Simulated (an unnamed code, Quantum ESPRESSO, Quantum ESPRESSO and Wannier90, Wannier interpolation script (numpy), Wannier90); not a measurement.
## 1 ML Fe on Ta(001), 1 substrate layers: intrinsic Hall effects

Wanted: a Wannier model of 1 ML Fe on Ta(001), 1 substrate layers with spin–orbit coupling, checked against the run, and its Hall response.

Calculated with Quantum ESPRESSO and Wannier90; PBE, plane waves, spinors with spin–orbit coupling; Wannier interpolation.

## Step 1: The structure

The cell holds 2 atoms: 1 Ta and 1 Fe. Its edges and angles: a = 3.303 Å, b = 3.303 Å, c = 15.335 Å, α = 90.0°, β = 90.0°, γ = 90.0°. pseudomorphic film on a typed substrate lattice, hard-sphere layer spacings, unrelaxed, 14 A of vacuum. Vacuum lies along c.

 

## Step 2: The state with spin–orbit coupling

Anomalous and spin Hall currents need spin–orbit coupling here, so the states are spinors from the start. The run fixes the density and the energy scale for the windows of the Wannier step. With the coupling on, the direction of the moments lowers the symmetry and decides which components may be finite.

Starting order: parallel moments, majority spin along (0.00, 0.00, 1.00).

scf.in reads:

```
&control
  calculation = 'scf', prefix = 'w', outdir = './tmp', pseudo_dir = './pseudo'
/
&system
  ibrav = 0, nat = 2, ntyp = 2
  ecutwfc = 92
  occupations = 'smearing', smearing = 'fd', degauss = 0.003675
  nbnd = 55
  noncolin = .true., lspinorb = .true.
  starting_magnetization(2) = 0.262, angle1(2) = 0.0000, angle2(2) = 0.0000
/
&electrons
  conv_thr = 1e-09, mixing_beta = 0.7, mixing_mode = 'plain', electron_maxstep = 100
/
CELL_PARAMETERS angstrom
 3.30256000 0.00000000 0.00000000
 0.00000000 3.30256000 0.00000000
 0.00000000 0.00000000 15.33526000
ATOMIC_SPECIES
 Ta 1.0 Ta.upf
 Fe 1.0 Fe.upf
ATOMIC_POSITIONS crystal
 Ta 0.00000000 0.00000000 0.45646400
 Fe 0.50000000 0.50000000 0.54353600
K_POINTS automatic
 6 6 1 0 0 0
```

Run with:

```bash
$ OMP_NUM_THREADS=1 mpirun -n 2 pw.x -nk 2 -in scf.in > scf.out
```

Output:

```text
[excerpt: banner, timings and solver notes left out]
Program PWSCF v.7.5 starts
     bravais-lattice index     =            0
     lattice parameter (alat)  =       6.2409  a.u.
     unit-cell volume          =    1128.7277 (a.u.)^3
     number of atoms/cell      =            2
     number of atomic types    =            2
     number of electrons       =        29.00
     number of Kohn-Sham states=           55
     kinetic-energy cutoff     =      92.0000  Ry
     charge density cutoff     =     368.0000  Ry
     scf convergence threshold =      1.0E-09
     mixing beta               =       0.7000
     number of iterations used =            8  plain     mixing
     Exchange-correlation= PBE
                           (   1   4   3   4   0   0   0)
     Noncollinear calculation with spin-orbit
     celldm(1)=   6.240934  celldm(2)=   0.000000  celldm(3)=   0.000000
     celldm(4)=   0.000000  celldm(5)=   0.000000  celldm(6)=   0.000000
     crystal axes: (cart. coord. in units of alat)
               a(1) = (   1.000000   0.000000   0.000000 )
               a(2) = (   0.000000   1.000000   0.000000 )
               a(3) = (   0.000000   0.000000   4.643446 )
     reciprocal axes: (cart. coord. in units 2 pi/alat)
               b(1) = (  1.000000  0.000000  0.000000 )
               b(2) = (  0.000000  1.000000  0.000000 )
               b(3) = (  0.000000  0.000000  0.215357 )
     PseudoPot. # 1 for Ta read from file:
     ./pseudo/Ta.upf
     Pseudo is Norm-conserving + core correction, Zval = 13.0
     Generated using ONCVPSP code by D. R. Hamann
     PseudoPot. # 2 for Fe read from file:
     ./pseudo/Fe.upf
     Pseudo is Norm-conserving + core correction, Zval = 16.0
     Generated using ONCVPSP code by D. R. Hamann
     atomic species   valence    mass     pseudopotential
     Ta               13.00     1.00000     Ta( 1.00)
     Fe               16.00     1.00000     Fe( 1.00)
      8 Sym. Ops. (no inversion) found
   Cartesian axes
     site n.     atom                  positions (alat units)
         1        Ta     tau(   1) = (   0.0000000   0.0000000   2.1195661  )
         2        Fe     tau(   2) = (   0.5000000   0.5000000   2.5238802  )
     number of k points=    10  Fermi-Dirac smearing, width (Ry)=  0.0037
                       cart. coord. in units 2pi/alat
        k(    1) = (   0.0000000   0.0000000   0.0000000), wk =   0.0277778
        k(    2) = (   0.0000000   0.1666667   0.0000000), wk =   0.1111111
[... cut ...]
    -1.4337  -1.3877  -0.7227  -0.2313   0.1949   0.4135   0.6279   0.7342
     0.9561   1.2243   1.4698   1.8041   2.0895   2.1504   3.8869   4.3815
     5.6648   5.8614   5.9409   6.0024   6.8831   7.1496   7.3675   7.4519
     7.9692   8.0428   8.2904   8.5311   9.3501   9.5816  10.2798
          k = 0.3333-0.5000 0.0000 ( 16774 PWs)   bands (ev):
   -88.4046 -85.6300 -68.3220 -67.9818 -55.1436 -54.8767 -53.9687 -51.9677
   -51.4903 -51.1310 -41.0811 -40.9818 -32.5520 -32.4041 -32.1973 -32.0813
    -2.9525  -2.7993  -2.7530  -2.5874  -2.5400  -2.3918  -1.7851  -1.6632
    -1.5796  -1.3761  -0.3144  -0.1569  -0.0468   0.0517   1.0119   1.1479
     1.2106   1.2426   1.6238   2.0409   2.5065   2.6433   4.3163   4.7852
     4.8396   5.6952   5.7385   5.9894   7.8385   7.9292   8.1535   8.1779
     8.3884   8.5127   8.6484   9.0838   9.2560   9.3375   9.3741
          k =-0.5000-0.5000 0.0000 ( 16772 PWs)   bands (ev):
   -88.4044 -85.6299 -68.3202 -67.9800 -55.1447 -54.8766 -53.9700 -51.9689
   -51.4900 -51.1326 -41.0884 -40.9881 -32.5767 -32.4084 -32.2032 -32.1074
    -2.9828  -2.8298  -2.8099  -2.6834  -2.6488  -2.0128  -1.6672  -1.6633
    -1.4525  -1.2409  -0.3644  -0.2426   0.1737   0.2836   1.0614   1.3896
     1.5108   2.0286   2.4018   2.4770   2.9214   3.0992   3.9069   4.4731
     4.7550   5.8669   6.1007   6.7236   7.2558   7.3349   8.3789   8.4941
     8.4971   8.5708   8.8683   8.9623   9.8991   9.9853  10.0709
     the Fermi energy is     0.0557 ev
!    total energy              =    -380.83523018 Ry
     estimated scf accuracy    <          8.1E-10 Ry
     smearing contrib. (-TS)   =      -0.00226622 Ry
     internal energy E=F+TS    =    -380.83296397 Ry
     The total energy is F=E-TS. E is the sum of the following terms:
     one-electron contribution =   -1062.52910477 Ry
     hartree contribution      =     527.14986171 Ry
     xc contribution           =     -64.77679630 Ry
     ewald contribution        =     219.32307539 Ry
     total magnetization       =    -0.00     0.00     1.62 Bohr mag/cell
     absolute magnetization    =     4.01 Bohr mag/cell
     convergence has been achieved in  47 iterations
     XML data file, charge density, pseudopotentials, collected wavefunctions
     Called by init_run:
     Called by electrons:
     Called by c_bands:
     Called by *egterg:
     Called by h_psi:
                                        0.00s GPU  (    1196 calls)
     General routines
     Parallel routines
=------------------------------------------------------------------------------=
   JOB DONE.
=------------------------------------------------------------------------------=
=------------------------------------------------------------------------------=
   JOB DONE.
=------------------------------------------------------------------------------=
```

It took 12 min on 2 MPI ranks of Arm Neoverse V2, shared host; 24 min of CPU time.

Numbers from this step:

```yaml
fermi_energy: 0.0557 eV
magnetization: 0, 0, 1.62 μB
absolute_magnetization: 4.01 μB
```

Spin moment in the sphere by atom:

```tsv
atom	x (μB)	y (μB)	z (μB)	size
Ta1	0.00	0.00	-0.65	0.65
Fe2	0.00	0.00	2.65	2.65
```

The run ends ferrimagnetic, in the typed pattern.

## Step 3: Reference path

A path that lies mostly off the mesh serves as the test of the interpolation.

bands.in reads:

```
&control
  calculation = 'bands', prefix = 'w', outdir = './tmp', pseudo_dir = './pseudo', verbosity = 'low'
/
&system
  ibrav = 0, nat = 2, ntyp = 2
  ecutwfc = 92
  occupations = 'smearing', smearing = 'fd', degauss = 0.003675
  nbnd = 55
  noncolin = .true., lspinorb = .true.
  starting_magnetization(2) = 0.262, angle1(2) = 0.0000, angle2(2) = 0.0000
/
&electrons
  conv_thr = 1e-09, mixing_beta = 0.7, mixing_mode = 'plain', electron_maxstep = 100, diago_full_acc = .true.
/
CELL_PARAMETERS angstrom
 3.30256000 0.00000000 0.00000000
 0.00000000 3.30256000 0.00000000
 0.00000000 0.00000000 15.33526000
ATOMIC_SPECIES
 Ta 1.0 Ta.upf
 Fe 1.0 Fe.upf
ATOMIC_POSITIONS crystal
 Ta 0.00000000 0.00000000 0.45646400
 Fe 0.50000000 0.50000000 0.54353600
K_POINTS crystal_b
4
 0.00000000 0.00000000 0.00000000 10
 0.00000000 0.50000000 0.00000000 10
 0.50000000 0.50000000 0.00000000 10
 0.00000000 0.00000000 0.00000000 10
```

Run with:

```bash
$ OMP_NUM_THREADS=1 mpirun -n 2 pw.x -nk 2 -in bands.in > bands.out
```

Output:

```text
[excerpt: banner, timings and solver notes left out]
[banner, memory and clock lines left out]
     bravais-lattice index     =            0
     lattice parameter (alat)  =       6.2409  a.u.
     unit-cell volume          =    1128.7277 (a.u.)^3
     number of atoms/cell      =            2
     number of atomic types    =            2
     number of electrons       =        29.00
     number of Kohn-Sham states=           55
     kinetic-energy cutoff     =      92.0000  Ry
     charge density cutoff     =     368.0000  Ry
     Exchange-correlation= PBE
[...]
-88.4057 -85.6313 -68.3343 -67.9937 -55.1369 -54.8774 -53.9607 -51.9597
   -51.4912 -51.1213 -41.0278 -40.9367 -32.3643 -32.3578 -32.1636 -31.8942
    -5.9663  -5.6767  -3.6274  -3.2035  -2.5048  -2.2767  -2.1952  -2.1527
    -2.0057  -1.1386  -0.2836  -0.2360  -0.1363   0.0178   0.1651   0.4171
     0.7872   1.1421   1.6079   1.8314   1.9558   2.2080   3.2547   3.3528
     3.5428   3.5529   4.3325   4.3577   4.7966   4.8244   6.8943   7.0159
     7.7932   7.8073   8.9227   9.0001   9.5672   9.5925  11.0103
     XML data file, pseudopotentials, collected wavefunctions
                                        0.00s GPU  (    1136 calls)
                                        0.00s GPU  (    1136 calls)
```

It took 6.9 min on 2 MPI ranks.

## Step 4: Non-self-consistent run

This interface needs every point of a uniform mesh, without symmetry, and many empty states for the outer window.

nscf.in reads:

```
&control
  calculation = 'nscf', prefix = 'w', outdir = './tmp', pseudo_dir = './pseudo', verbosity = 'low'
/
&system
  ibrav = 0, nat = 2, ntyp = 2
  ecutwfc = 92
  occupations = 'smearing', smearing = 'fd', degauss = 0.003675
  nbnd = 176
  noncolin = .true., lspinorb = .true.
  starting_magnetization(2) = 0.262, angle1(2) = 0.0000, angle2(2) = 0.0000
  nosym = .true., noinv = .true.
/
&electrons
  conv_thr = 1e-09, mixing_beta = 0.7, mixing_mode = 'plain', electron_maxstep = 100, diago_full_acc = .true.
/
CELL_PARAMETERS angstrom
 3.30256000 0.00000000 0.00000000
 0.00000000 3.30256000 0.00000000
 0.00000000 0.00000000 15.33526000
ATOMIC_SPECIES
 Ta 1.0 Ta.upf
 Fe 1.0 Fe.upf
ATOMIC_POSITIONS crystal
 Ta 0.00000000 0.00000000 0.45646400
 Fe 0.50000000 0.50000000 0.54353600
K_POINTS crystal
16
 0.0000000000 0.0000000000 0.0000000000 0.06250000
 0.0000000000 0.2500000000 0.0000000000 0.06250000
 0.0000000000 0.5000000000 0.0000000000 0.06250000
 ... (the rest of the uniform mesh)
```

Run with:

```bash
$ OMP_NUM_THREADS=1 mpirun -n 2 pw.x -nk 2 -in nscf.in > nscf.out
```

Output:

```text
[excerpt: banner, timings and solver notes left out]
[banner, memory and clock lines left out]
     bravais-lattice index     =            0
     lattice parameter (alat)  =       6.2409  a.u.
     unit-cell volume          =    1128.7277 (a.u.)^3
     number of atoms/cell      =            2
     number of atomic types    =            2
     number of electrons       =        29.00
     number of Kohn-Sham states=          176
     kinetic-energy cutoff     =      92.0000  Ry
     charge density cutoff     =     368.0000  Ry
[...]
26.6970  26.7452  26.9617  27.1429  27.2785  27.3460  27.4456  27.4505
    27.7080  27.7400  28.4031  28.4060  28.5341  28.7618  28.7756  28.8616
    28.8980  29.0440  29.6452  29.6684  29.9190  29.9586  29.9815  30.0839
    30.9102  30.9759  31.2248  31.2617  31.5479  31.6370  31.8500  31.9239
    32.0393  32.0918  32.1427  32.1518  32.3729  32.3921  32.7784  32.9646
     the Fermi energy is     0.0595 ev
     (compare with:     0.0557 eV, computed in scf)
     XML data file, pseudopotentials, collected wavefunctions
                                        0.00s GPU  (     451 calls)
                                        0.00s GPU  (     451 calls)
```

Run time: 16 min. Hardware: 2 MPI ranks.

## Step 5: The interface to Wannier90

Overlaps between neighbouring points give spreads and the position operator; the spin matrices serve the spin current.

pw2wan.in reads:

```
&inputpp
  outdir = './tmp', prefix = 'w', seedname = 'w'
  write_mmn = .true., write_amn = .true., write_spn = .true., spn_formatted = .true.
/
```

Run with:

```bash
$ OMP_NUM_THREADS=1 mpirun -n 2 pw2wannier90.x -in pw2wan.in > pw2wannier90.out
```

Output:

```text
[excerpt: banner, timings and solver notes left out]
[banner, memory and clock lines left out]
     Reading nscf_save data
     ./tmp/w.save/
     IMPORTANT: XC functional enforced from input :
     Exchange-correlation= PBE
                           (   1   4   3   4   0   0   0)
     Any further DFT definition will be discarded
     Please, verify this is what you really want
     Reading collected, re-writing distributed wavefunctions
      Spin CASE ( non-collinear )
  Wannier mode is: standalone
  -----------------
  *** Reading nnkp
  -----------------
[...]
0.000000    0.000000    2.119547  1  1  1    1.000000
[... cut ...]
  *** Compute  A projections
  Number of local k points =       16
  AMN calculated
  ---------------
  *** Compute  M
  ---------------
  Number of local k points =       16
  MMN calculated
  ------------------
  *** Compute  Spin
  ------------------
  Number of local k points =       16
  SPIN calculated
  *** Orbital terms are not computed
  *** SHC terms are not computed
  ----------------
  *** Write bands
  ----------------
  *** Plot info is not printed
  *** Parity info is not printed
  ------------
  *** Stop pp
  ------------
     Internal routines:
     Internal routines:
```

The job ended after 1.8 min (2 MPI ranks; 3.6 min of CPU time).

## Step 6: Wannier90

The subspace is chosen for smoothness across the zone with the frozen states kept; with no localisation steps the functions are the projections of the trial orbitals on that subspace.

w.win reads:

```
num_wann = 36
num_bands = 160
exclude_bands = 1-16
dis_win_max = 31.53
dis_froz_max = 3.06
dis_num_iter = 100
dis_conv_tol = 1e-7
dis_mix_ratio = 0.8
num_iter = 0
conv_tol = 1e-6
conv_window = 4
num_print_cycles = 50
guiding_centres = true
spinors = true
spn_formatted = true
write_u_matrices = true
begin projections
f=0.000000,0.000000,0.456464:s;p;d
f=0.500000,0.500000,0.543536:s;p;d
end projections
begin unit_cell_cart
ang
 3.30256000 0.00000000 0.00000000
 0.00000000 3.30256000 0.00000000
 0.00000000 0.00000000 15.33526000
end unit_cell_cart
begin atoms_frac
Ta 0.00000000 0.00000000 0.45646400
Fe 0.50000000 0.50000000 0.54353600
end atoms_frac
mp_grid = 4 4 1
begin kpoints
 0.0000000000 0.0000000000 0.0000000000
 0.0000000000 0.2500000000 0.0000000000
 0.0000000000 0.5000000000 0.0000000000
 ... (the rest of the uniform mesh)
end kpoints
```

Run with:

```bash
$ OMP_NUM_THREADS=1 mpirun -n 2 wannier90.x w > wannier90.out
```

Output:

```text
[excerpt: banners, tables of k-points and intermediate centres left out]
                                    SYSTEM
                                    ------
                              Lattice Vectors (Ang)
                    a_1     3.302560   0.000000   0.000000
                    a_2     0.000000   3.302560   0.000000
                    a_3     0.000000   0.000000  15.335260
                   Unit Cell Volume:     167.26019  (Ang^3)
                        Reciprocal-Space Vectors (Ang^-1)
                    b_1     1.902520   0.000000   0.000000
                    b_2     0.000000   1.902520   0.000000
                    b_3     0.000000   0.000000   0.409721
 *----------------------------------------------------------------------------*
 |   Site       Fractional Coordinate          Cartesian Coordinate (Ang)     |
 +----------------------------------------------------------------------------+
 | ta   1   0.00000   0.00000   0.45646   |    0.00000   0.00000   6.99999    |
 | fe   1   0.50000   0.50000   0.54354   |    1.65128   1.65128   8.33527    |
 *----------------------------------------------------------------------------*
                                ------------
                                K-POINT GRID
[... cut ...]
  WF centre and spread   18  (  0.000000, -0.000000,  6.952744 )     1.27407353
  WF centre and spread   19  (  1.651280,  1.651280,  8.339868 )     2.05019382
  WF centre and spread   20  (  1.651280,  1.651280,  8.325447 )     2.11766650
  WF centre and spread   21  (  1.651280,  1.651280,  8.264598 )     2.33089388
  WF centre and spread   22  (  1.651280,  1.651280,  8.239853 )     2.38179701
  WF centre and spread   23  (  1.651280,  1.651280,  8.826362 )     2.03835696
  WF centre and spread   24  (  1.651280,  1.651280,  8.758477 )     2.09298699
  WF centre and spread   25  (  1.651280,  1.651280,  8.826362 )     2.03835696
  WF centre and spread   26  (  1.651280,  1.651280,  8.758477 )     2.09298699
  WF centre and spread   27  (  1.651280,  1.651280,  8.322906 )     0.56835544
  WF centre and spread   28  (  1.651280,  1.651280,  8.333381 )     0.70382018
  WF centre and spread   29  (  1.651280,  1.651280,  8.356649 )     0.64156626
  WF centre and spread   30  (  1.651280,  1.651280,  8.351842 )     0.67929402
  WF centre and spread   31  (  1.651280,  1.651280,  8.356649 )     0.64156626
  WF centre and spread   32  (  1.651280,  1.651280,  8.351842 )     0.67929402
  WF centre and spread   33  (  1.651280,  1.651280,  8.332369 )     0.53208456
  WF centre and spread   34  (  1.651280,  1.651280,  8.330817 )     0.60662020
  WF centre and spread   35  (  1.651280,  1.651280,  8.324528 )     0.60487930
  WF centre and spread   36  (  1.651280,  1.651280,  8.332135 )     0.64806110
  Sum of centres and spreads ( 29.723040, 29.723040,276.323241 )    61.20416671
         Spreads (Ang^2)       Omega I      =    34.016327310
        ================       Omega D      =     0.065956424
                               Omega OD     =    27.121882976
    Final Spread (Ang^2)       Omega Total  =    61.204166710
 Writing checkpoint file w.chk... done
 *---------------------------------------------------------------------------*
 |                               PLOTTING                                    |
 *---------------------------------------------------------------------------*
 *===========================================================================*
 *===========================================================================*
 All done: wannier90 exiting
```

Wannier90's subspace iteration was stopped at its cap, which is common practice; the check of the interpolation is the first test of the model.

This step gave:

| Property | Result |
| --- | --- |
| gauge-invariant spread | 34.02 Å² |
| diagonal spread | 0.06596 Å² |
| off-diagonal spread | 27.12 Å² |
| total spread | 61.20 Å² |

[end of part 1 of 3]

[Logs and program files are shortened in this print: banners, set-up blocks, solver, clock and traceback lines can be left out without a mark of their own.]

[Logs are printed without paths, hosts, clocks, repeated set-up lines and the standing remarks that a program may print on its own settings, such as how far it seeks lower states.]

[Hosts, paths, dates, database ids (printed as entryN), source tags and the programs' standing remarks are cut or masked in the printed files.]

[Where a cell is said to come from a database of computed structures, the database is the Materials Project.]

[Lattice constants of own cells that a recipe calls measured were typed without a cited source.]
